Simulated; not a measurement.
## Generalised stacking fault on (112) of a Nb-Li solid solution (54 atoms): a reference run and its variants

The cell holds 54 atoms: 30 Nb and 24 Li. Cell: a = 8.820 Å, b = 4.801 Å, c = 25.166 Å, α = 90.0°, β = 87.8°, γ = 90.0°. It derives from Nb and Li. Bcc Nb lattice (a = 3.3949 Å, the value set for the mixture), cell with z along [112], 3 x 1 x 3 periods; the third cell vector is tilted by 0.333 of 1/2<111> (its sense, twinning or antitwinning, isn't checked) and lengthened by 0.2 Å, so the cell holds one fault; displaced by a Gaussian of 0.01 Å; 24 of 54 Nb sites given to Li at random (lattice constant by Vegard's rule between Nb and Li).

Geometry: as built.

Reference run: Kohn-Sham DFT, PBE, PAW (set soft_2), plane waves, cutoff 420 eV, k-mesh 2×4×1, fermi-dirac smearing of 0.1 eV.

* r.m.s. force component: 0.5183 eV/Å
* pressure: -10.3 GPa
* spacing of highest filled and lowest empty level: 0.0201 eV
* SCF cycles: 9
* time: 2 min on 4 threads of Arm Neoverse V1, shared host

Variants, in no order:
A. functional RPBE
B. support functions medium
C. total_charge = -1
D. rPW86 exchange with PBE correlation+rVV10

Q: Order the variants from the smallest to the largest r.m.s. change of the forces.

B, C, A, D.

```tsv
variant	Δ force, r.m.s. (meV/Å)	share of r.m.s. force (%)
B. support functions medium	1.04	0.201
C. total_charge = -1	6.27	1.21
A. functional RPBE	23.1	4.45
D. rPW86 exchange with PBE correlation+rVV10	68.6	13.2
```

The cell is under 6 Å thick along one periodic direction, so every atom has periodic images of itself close by, which move with it and show among its neighbours and in g(r).

[Logs are printed without paths, hosts, clocks, repeated set-up lines and the standing remarks that a program may print on its own settings, such as how far it seeks lower states.]

[Hosts, paths, dates, database ids (printed as entryN), source tags and the programs' standing remarks are cut or masked in the printed files.]
